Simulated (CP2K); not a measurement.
**Core excitations of 2-cyanofuran**

Where do the core excitations of 2-cyanofuran lie (C K edge), and which settings decide that?

Method: linear-response TDDFT with core-valence separation, all-electron GAPW, in CP2K 2026.2.

Most raw output is cut from this account.

### 1. The starting structure

Bond lengths: N1–C2 1.161 Å, C2–C3 1.419 Å, C3–C4 1.377 Å, C4–C5 1.418 Å, C5–C6 1.377 Å, C3–O7 1.361 Å, C6–O7 1.360 Å, C4–H8 1.081 Å, C5–H9 1.082 Å, C6–H10 1.082 Å. Angles: N1–C2–C3 178.7°, C2–C3–C4 131.7°, C2–C3–O7 117.7°, C4–C3–O7 110.6°, C3–C4–C5 106.0°, C3–C4–H8 126.4°, C5–C4–H8 127.6°, C4–C5–C6 106.3°, C4–C5–H9 127.7°, C6–C5–H9 126.1°, C5–C6–O7 110.5°, C5–C6–H10 133.9°, O7–C6–H10 115.6°, C3–O7–C6 106.6°.

### 2. Geometry

The start structure is a rough guess, built from the bonding pattern.

run.inp reads:

```
&GLOBAL
  PROJECT mol
  RUN_TYPE GEO_OPT
  PRINT_LEVEL LOW
  PREFERRED_DIAG_LIBRARY SCALAPACK
&END GLOBAL
&MOTION
  &GEO_OPT
    OPTIMIZER BFGS
    MAX_ITER 60
    MAX_FORCE 6.0E-4
    MAX_DR 6.0E-3
    RMS_DR 3.0E-3
  &END GEO_OPT
&END MOTION
&FORCE_EVAL
  &DFT
    BASIS_SET_FILE_NAME BASIS_MOLOPT_UZH
    POTENTIAL_FILE_NAME POTENTIAL_UZH
    CHARGE 0
    &MGRID
      CUTOFF 320
      REL_CUTOFF 40
    &END MGRID
    &SCF
      EPS_SCF 1.0E-6
      MAX_SCF 60
    &END SCF
    &XC
      &XC_FUNCTIONAL PBE
      &END XC_FUNCTIONAL
    &END XC
  &END DFT
  &SUBSYS
    &CELL
      ABC 13 13 13
      PERIODIC XYZ
    &END CELL
    &TOPOLOGY
      &CENTER_COORDINATES
      &END CENTER_COORDINATES
    &END TOPOLOGY
    &COORD
      N     3.330800   -0.625800    0.241600
      C     2.186200   -0.444800    0.166100
      C     0.793000   -0.192600    0.067100
      C     0.088700    0.957600   -0.208300
      C    -1.281600    0.594500   -0.170900
      C    -1.316300   -0.749600    0.124200
      O    -0.055400   -1.237300    0.271000
      H     0.507500    1.934000   -0.410400
      H    -2.139000    1.232200   -0.338200
      H    -2.113800   -1.468200    0.257800
    &END COORD
    &KIND N
      BASIS_SET TZV2P-MOLOPT-PBE-GTH-q5
      POTENTIAL GTH-PBE-q5
    &END KIND
    &KIND C
      BASIS_SET TZV2P-MOLOPT-PBE-GTH-q4
      POTENTIAL GTH-PBE-q4
    &END KIND
    &KIND O
      BASIS_SET TZV2P-MOLOPT-PBE-GTH-q6
      POTENTIAL GTH-PBE-q6
    &END KIND
    &KIND H
      BASIS_SET TZV2P-MOLOPT-PBE-GTH-q1
      POTENTIAL GTH-PBE-q1
    &END KIND
  &END SUBSYS
&END FORCE_EVAL
```

Run with:

```
$ OMP_NUM_THREADS=2 cp2k.psmp -i run.inp -o run.out
```

Run time: 3.5 min. Hardware: 2 threads of Arm Neoverse V2, shared host; peak memory 1.1 GiB; 5.7 min of CPU time.

The optimisation converged. Bond lengths (Å): N1–C2 1.168, C2–C3 1.409, C3–C4 1.376, C3–O7 1.382, C4–C5 1.425, C5–C6 1.369, C6–O7 1.367, C–H 1.083.

### 3. C K edge, PBEh(45%), aug-cc-pVDZ

One atom of each bonding pattern is excited: C2 (bonded to C and N), C3 (bonded to 2 C and O), C4 (bonded to 2 C and H), C5 (bonded to 2 C and H) and C6 (bonded to C, O and H).

run.inp reads:

```
&GLOBAL
  PROJECT mol
  RUN_TYPE ENERGY
  PRINT_LEVEL LOW
  PREFERRED_DIAG_LIBRARY SCALAPACK
&END GLOBAL
&FORCE_EVAL
  &DFT
    BASIS_SET_FILE_NAME EMSL_BASIS_SETS
    POTENTIAL_FILE_NAME POTENTIAL
    AUTO_BASIS RI_XAS MEDIUM
    CHARGE 0
    &MGRID
      CUTOFF 300
      REL_CUTOFF 50
      NGRIDS 5
    &END MGRID
    &QS
      METHOD GAPW
    &END QS
    &POISSON
      PERIODIC NONE
      PSOLVER WAVELET
    &END POISSON
    &SCF
      SCF_GUESS ATOMIC
      EPS_SCF 1.0E-07
      MAX_SCF 60
    &END SCF
    &XC
      &XC_FUNCTIONAL
        &HYB_GGA_XC_PBEH
          _BETA 0.45
        &END HYB_GGA_XC_PBEH
      &END XC_FUNCTIONAL
      &HF
        FRACTION 0.45
        &MEMORY
          MAX_MEMORY 4800
        &END MEMORY
      &END HF
    &END XC
    &XAS_TDP
      &DONOR_STATES
        DEFINE_EXCITED BY_INDEX
        ATOM_LIST 2 3 4 5 6
        STATE_TYPES 1s 1s 1s 1s 1s
        N_SEARCH 7
        LOCALIZE
      &END DONOR_STATES
      TAMM_DANCOFF T
      N_EXCITED 30
      GRID C 150 200
      &KERNEL
        RI_REGION 3
        &XC_FUNCTIONAL
          &HYB_GGA_XC_PBEH
            _BETA 0.45
          &END HYB_GGA_XC_PBEH
        &END XC_FUNCTIONAL
        &EXACT_EXCHANGE
          FRACTION 0.45
        &END EXACT_EXCHANGE
      &END KERNEL
    &END XAS_TDP
    &LOCALIZE
    &END LOCALIZE
  &END DFT
  &SUBSYS
    &CELL
      ABC 14 14 14
      PERIODIC NONE
    &END CELL
    &TOPOLOGY
      &CENTER_COORDINATES
      &END CENTER_COORDINATES
    &END TOPOLOGY
    &COORD
      N     3.330410   -0.676048    0.206959
      C     2.189108   -0.433791    0.153096
      C     0.807946   -0.164295    0.075142
      C     0.081580    0.969923   -0.208559
      C    -1.290313    0.586767   -0.167932
      C    -1.311354   -0.747959    0.137519
      O    -0.042277   -1.232337    0.293328
      H     0.492507    1.950591   -0.419808
      H    -2.152564    1.219530   -0.345584
      H    -2.105044   -1.472382    0.275840
    &END COORD
    &KIND N
      BASIS_SET aug-cc-pVDZ
      POTENTIAL ALL
    &END KIND
    &KIND C
      BASIS_SET aug-cc-pVDZ
      POTENTIAL ALL
    &END KIND
    &KIND O
      BASIS_SET aug-cc-pVDZ
      POTENTIAL ALL
    &END KIND
    &KIND H
      BASIS_SET aug-cc-pVDZ
      POTENTIAL ALL
    &END KIND
  &END SUBSYS
&END FORCE_EVAL
```

Wall time 1.7 min (2 threads); peak memory 2.2 GiB.

188 basis functions. The leading line of an atom is its first one with 35 % of the strongest within 2.5 eV of its lowest line over the strength cut. The first lines with a strength over 0.0015, states within 0.01 eV together:

| atom | energy (eV) | states | strength, one atom |
| --- | --- | --- | --- |
| C2 (bonded to C and N) | 282.12 | 1 | 0.0361 |
|  | 282.21 | 1 | 0.0500 |
|  | 285.94 | 1 | 0.0230 |
|  | 287.10 | 1 | 0.0018 |
|  | 287.32 | 1 | 0.0040 |
|  | 287.43 | 1 | 0.0069 |
|  | 287.82 | 1 | 0.0017 |
| C3 (bonded to 2 C and O) | 283.11 | 1 | 0.0386 |
|  | 285.45 | 1 | 0.0185 |
|  | 287.15 | 1 | 0.0036 |
|  | 287.85 | 1 | 0.0198 |
|  | 287.92 | 1 | 0.0025 |
|  | 288.38 | 1 | 0.0045 |
|  | 288.86 | 1 | 0.0051 |
| C4 (bonded to 2 C and H) | 281.47 | 1 | 0.0481 |
|  | 284.73 | 1 | 0.0072 |
|  | 285.00 | 1 | 0.0113 |
|  | 285.40 | 1 | 0.0023 |
|  | 286.06 | 1 | 0.0037 |
|  | 286.56 | 1 | 0.0021 |
|  | 286.58 | 1 | 0.0034 |
| C5 (bonded to 2 C and H) | 282.09 | 1 | 0.0411 |
|  | 283.32 | 1 | 0.0139 |
|  | 284.61 | 1 | 0.0106 |
|  | 285.64 | 1 | 0.0020 |
|  | 285.70 | 1 | 0.0027 |
|  | 285.81 | 1 | 0.0027 |
|  | 286.20 | 1 | 0.0023 |
| C6 (bonded to C, O and H) | 282.46 | 1 | 0.0539 |
|  | 286.09 | 1 | 0.0205 |
|  | 286.14 | 1 | 0.0045 |
|  | 286.50 | 1 | 0.0135 |
|  | 287.21 | 1 | 0.0040 |
|  | 287.73 | 1 | 0.0035 |
|  | 287.78 | 1 | 0.0057 |

On this uncorrected scale the thresholds (GW2X ionisation energy less its shift, from the run below) lie at C2 287.6, C3 288.9, C4 287.2, C5 286.9 and C6 288.4 eV; lines above them are discretised continuum.

Broadened with Gaussians of full width 0.5 eV, alike atoms added (oscillator strength per eV; rows of zeros left out):

| E (eV) | sum | C2 | C3 | C4 |
| --- | --- | --- | --- | --- |
| 281.00 | 0.008 | 0.000 | 0.000 | 0.008 |
| 281.25 | 0.053 | 0.000 | 0.000 | 0.053 |
| 281.50 | 0.092 | 0.001 | 0.000 | 0.089 |
| 281.75 | 0.084 | 0.024 | 0.000 | 0.038 |
| 282.00 | 0.198 | 0.115 | 0.000 | 0.004 |
| 282.25 | 0.267 | 0.148 | 0.000 | 0.000 |
| 282.50 | 0.164 | 0.051 | 0.001 | 0.000 |
| 282.75 | 0.064 | 0.005 | 0.017 | 0.000 |
| 283.00 | 0.076 | 0.000 | 0.063 | 0.000 |
| 283.25 | 0.084 | 0.000 | 0.059 | 0.000 |
| 283.50 | 0.032 | 0.000 | 0.014 | 0.000 |
| 283.75 | 0.004 | 0.000 | 0.001 | 0.000 |
| 284.00 | 0.001 | 0.000 | 0.000 | 0.000 |
| 284.25 | 0.006 | 0.000 | 0.000 | 0.001 |
| 284.50 | 0.026 | 0.000 | 0.000 | 0.009 |
| 284.75 | 0.041 | 0.000 | 0.000 | 0.024 |
| 285.00 | 0.036 | 0.000 | 0.004 | 0.028 |
| 285.25 | 0.038 | 0.000 | 0.022 | 0.015 |
| 285.50 | 0.054 | 0.006 | 0.034 | 0.006 |
| 285.75 | 0.074 | 0.031 | 0.013 | 0.004 |
| 286.00 | 0.107 | 0.042 | 0.001 | 0.008 |
| 286.25 | 0.086 | 0.015 | 0.000 | 0.011 |
| 286.50 | 0.055 | 0.002 | 0.000 | 0.012 |
| 286.75 | 0.032 | 0.003 | 0.001 | 0.008 |
| 287.00 | 0.030 | 0.009 | 0.005 | 0.002 |
| 287.25 | 0.049 | 0.021 | 0.007 | 0.003 |
| 287.50 | 0.074 | 0.022 | 0.013 | 0.013 |
| 287.75 | 0.115 | 0.009 | 0.038 | 0.036 |
| 288.00 | 0.096 | 0.004 | 0.036 | 0.033 |
| 288.25 | 0.057 | 0.005 | 0.016 | 0.016 |
| 288.50 | 0.060 | 0.006 | 0.012 | 0.015 |
| 288.75 | 0.084 | 0.006 | 0.014 | 0.014 |
| 289.00 | 0.091 | 0.005 | 0.014 | 0.020 |
| 289.25 | 0.083 | 0.007 | 0.025 | 0.018 |
| 289.50 | 0.085 | 0.006 | 0.048 | 0.013 |
| 289.75 | 0.071 | 0.006 | 0.041 | 0.010 |
| 290.00 | 0.059 | 0.005 | 0.031 | 0.007 |
| 290.25 | 0.048 | 0.004 | 0.021 | 0.003 |
| 290.50 | 0.048 | 0.008 | 0.021 | 0.004 |
| 290.75 | 0.070 | 0.009 | 0.036 | 0.006 |
| 291.00 | 0.068 | 0.010 | 0.034 | 0.004 |

### 4. GW2X correction, C K edge

Changed: GW2X switched on. The orbitals of the earlier run with this functional and basis are copied in, so most of the SCF is skipped.

run.inp, as its differences from that of step 3:

```diff
@@ -25,3 +25,3 @@
     &SCF
-      SCF_GUESS ATOMIC
+      SCF_GUESS RESTART
       EPS_SCF 1.0E-07
@@ -64,2 +64,4 @@
       &END KERNEL
+      &GW2X
+      &END GW2X
     &END XAS_TDP
```

Wall time 42 s (2 threads); peak memory 2.4 GiB; 72 s of CPU time.

The closing ENERGY line (-320.373 Ha) differs from the SCF total energy (-321.945 Ha); it is printed after the GW2X step and isn't used here.

Against PBEh(45%) in aug-cc-pVDZ, the leading lines move by +6.46 eV (C2, to 288.58), +5.48 eV (C3, to 288.59), +5.81 eV (C4, to 287.28), +5.96 eV (C5, to 288.05) and +5.77 eV (C6, to 288.23).

```
atom  GW2X shift (eV)  core ionisation energy (eV)  leading line (eV)  term value (eV)
  C2             6.46                       294.02             288.58             5.44
  C3             5.47                       294.33             288.59             5.74
  C4             5.81                       293.02             287.28             5.74
  C5             5.95                       292.83             288.05             4.78
  C6             5.77                       294.18             288.23             5.95
```

### 5. Another functional, C K edge

Changed: functional from PBEh(45%) to PBEh(60%).

run.inp, as its differences from that of step 3:

```diff
@@ -32,3 +32,3 @@
         &HYB_GGA_XC_PBEH
-          _BETA 0.45
+          _BETA 0.60
         &END HYB_GGA_XC_PBEH
@@ -36,3 +36,3 @@
       &HF
-        FRACTION 0.45
+        FRACTION 0.6
         &MEMORY
@@ -57,3 +57,3 @@
           &HYB_GGA_XC_PBEH
-            _BETA 0.45
+            _BETA 0.60
           &END HYB_GGA_XC_PBEH
@@ -61,3 +61,3 @@
         &EXACT_EXCHANGE
-          FRACTION 0.45
+          FRACTION 0.6
         &END EXACT_EXCHANGE
```

It took 1.8 min on 2 threads; peak memory 2.2 GiB; 3 min of CPU time.

Against PBEh(45%) in aug-cc-pVDZ, the leading lines move by +3.99 eV (C2, to 286.11), +4.16 eV (C3, to 287.27), +4.04 eV (C4, to 285.51), +4.09 eV (C5, to 286.18) and +3.96 eV (C6, to 286.42); the strength of C2's goes from 0.0361 to 0.0579.

### 6. GW2X on another functional, C K edge

Changed: functional from PBEh(45%) to PBEh(60%) and GW2X switched on. The orbitals of the earlier run with this functional and basis are copied in, so most of the SCF is skipped.

run.inp, as its differences from that of step 3:

```diff
@@ -25,3 +25,3 @@
     &SCF
-      SCF_GUESS ATOMIC
+      SCF_GUESS RESTART
       EPS_SCF 1.0E-07
@@ -32,3 +32,3 @@
         &HYB_GGA_XC_PBEH
-          _BETA 0.45
+          _BETA 0.60
         &END HYB_GGA_XC_PBEH
@@ -36,3 +36,3 @@
       &HF
-        FRACTION 0.45
+        FRACTION 0.6
         &MEMORY
@@ -57,3 +57,3 @@
           &HYB_GGA_XC_PBEH
-            _BETA 0.45
+            _BETA 0.60
           &END HYB_GGA_XC_PBEH
@@ -61,5 +61,7 @@
         &EXACT_EXCHANGE
-          FRACTION 0.45
+          FRACTION 0.6
         &END EXACT_EXCHANGE
       &END KERNEL
+      &GW2X
+      &END GW2X
     &END XAS_TDP
```

It took 43 s on 2 threads; peak memory 2.4 GiB.

The closing ENERGY line (-320.381 Ha) differs from the SCF total energy (-321.955 Ha); it is printed after the GW2X step and isn't used here.

Against PBEh(45%) in aug-cc-pVDZ, the leading lines move by +5.06 eV (C2, to 287.18), +4.22 eV (C3, to 287.33), +4.42 eV (C4, to 285.89), +4.60 eV (C5, to 286.69) and +4.33 eV (C6, to 286.79).

| atom | GW2X shift (eV) | core ionisation energy (eV) | leading line (eV) | term value (eV) |
| --- | --- | --- | --- | --- |
| C2 | 1.06 | 294.22 | 287.18 | 7.04 |
| C3 | 0.06 | 294.51 | 287.33 | 7.18 |
| C4 | 0.38 | 293.18 | 285.89 | 7.29 |
| C5 | 0.52 | 292.95 | 286.69 | 6.26 |
| C6 | 0.37 | 294.41 | 286.79 | 7.62 |

### 7. Another basis, C K edge

Changed: basis from aug-cc-pVDZ to 6-311G**.

run.inp, as its differences from that of step 3:

```diff
@@ -90,3 +90,3 @@
     &KIND N
-      BASIS_SET aug-cc-pVDZ
+      BASIS_SET 6-311G**
       POTENTIAL ALL
@@ -94,3 +94,3 @@
     &KIND C
-      BASIS_SET aug-cc-pVDZ
+      BASIS_SET 6-311G**
       POTENTIAL ALL
@@ -98,3 +98,3 @@
     &KIND O
-      BASIS_SET aug-cc-pVDZ
+      BASIS_SET 6-311G**
       POTENTIAL ALL
@@ -102,3 +102,3 @@
     &KIND H
-      BASIS_SET aug-cc-pVDZ
+      BASIS_SET 6-311G**
       POTENTIAL ALL
```

Elapsed: 59 s, on 2 threads; peak memory 1.7 GiB; 94 s of CPU time.

Against PBEh(45%) in aug-cc-pVDZ, the leading lines move by -0.30 eV (C2, to 281.82), -0.24 eV (C3, to 282.87), -0.26 eV (C4, to 281.21), -0.24 eV (C5, to 281.85) and -0.26 eV (C6, to 282.20).

| atom | energy (eV) | states | strength, one atom |
| --- | --- | --- | --- |
| C2 (bonded to C and N) | 281.82 | 1 | 0.0362 |
|  | 281.90 | 1 | 0.0505 |
|  | 285.76 | 1 | 0.0251 |
|  | 286.93 | 1 | 0.0035 |
| C3 (bonded to 2 C and O) | 282.87 | 1 | 0.0397 |
|  | 285.23 | 1 | 0.0192 |
|  | 288.07 | 1 | 0.0189 |
|  | 288.17 | 1 | 0.0273 |
| C4 (bonded to 2 C and H) | 281.21 | 1 | 0.0499 |
|  | 284.59 | 1 | 0.0072 |
|  | 285.11 | 1 | 0.0109 |
|  | 285.43 | 1 | 0.0136 |
| C5 (bonded to 2 C and H) | 281.85 | 1 | 0.0431 |
|  | 283.09 | 1 | 0.0137 |
|  | 284.90 | 1 | 0.0183 |
|  | 285.61 | 1 | 0.0092 |
| C6 (bonded to C, O and H) | 282.20 | 1 | 0.0558 |
|  | 285.96 | 1 | 0.0045 |
|  | 286.28 | 1 | 0.0370 |
|  | 286.57 | 1 | 0.0151 |

### 8. Full TDDFT, C K edge

Changed: the Tamm–Dancoff approximation dropped. The orbitals of the earlier run with this functional and basis are copied in, so most of the SCF is skipped.

run.inp, as its differences from that of step 3:

```diff
@@ -25,3 +25,3 @@
     &SCF
-      SCF_GUESS ATOMIC
+      SCF_GUESS RESTART
       EPS_SCF 1.0E-07
@@ -50,3 +50,3 @@
       &END DONOR_STATES
-      TAMM_DANCOFF T
+      TAMM_DANCOFF F
       N_EXCITED 30
```

Wall time 38 s (2 threads); peak memory 2.2 GiB; 66 s of CPU time.

Against PBEh(45%) in aug-cc-pVDZ, the leading lines stay where they were.

### 9. The C K edge level by level

| level | exact exchange (%) | C2 (eV) | C3 (eV) | C4 (eV) | C5 (eV) | C6 (eV) |
| --- | --- | --- | --- | --- | --- | --- |
| PBEh(45%) | 45 | 282.12 | 283.11 | 281.47 | 282.09 | 282.46 |
| PBEh(60%) | 60 | 286.11 | 287.27 | 285.51 | 286.18 | 286.42 |
| PBEh(45%) + GW2X | 45 | 288.58 | 288.59 | 287.28 | 288.05 | 288.23 |
| PBEh(60%) + GW2X | 60 | 287.18 | 287.33 | 285.89 | 286.69 | 286.79 |

Leading lines.

### 10. Results

| Property | Result |
| --- | --- |
| C 1s ionisation energy, PBEh(45%) + GW2X | C2 294.02, C3 294.33, C4 293.02, C5 292.83 and C6 294.18 eV |
| C K edge, leading lines, PBEh(45%) + GW2X | C2 288.58 eV, C3 288.59 eV, C4 287.28 eV, C5 288.05 eV and C6 288.23 eV |

What this shows: With GW2X the ionisation energy of C2 follows the functional less (294.02 and 294.22 eV) than the term value does (5.44 and 7.04 eV). At the C K edge the leading line of C2 moves from 282.1 eV (PBEh(45%)) to 286.1 eV (PBEh(60%)); with GW2X it lies at 288.6 eV (PBEh(45%)) and 287.2 eV (PBEh(60%)). At PBEh(45%) + GW2X the leading lines run from C4 (bonded to 2 C and H) to C3 (bonded to 2 C and O) over 1.31 eV. Lines are vertical, at one geometry, with no vibrational structure. GW2X ionisation energies and lines can be off by 1 to 2 eV either way, and a good line position may hide errors that cancel. These values hold no scalar relativity, about 0.1 eV for C 1s. Rydberg lines, and the discretised continuum above threshold, depend on the basis and the box.

[Logs are printed without paths, hosts, clocks, repeated set-up lines and the standing remarks that a program may print on its own settings, such as how far it seeks lower states.]

[Hosts, paths, dates, database ids (printed as entryN), source tags and the programs' standing remarks are cut or masked in the printed files.]
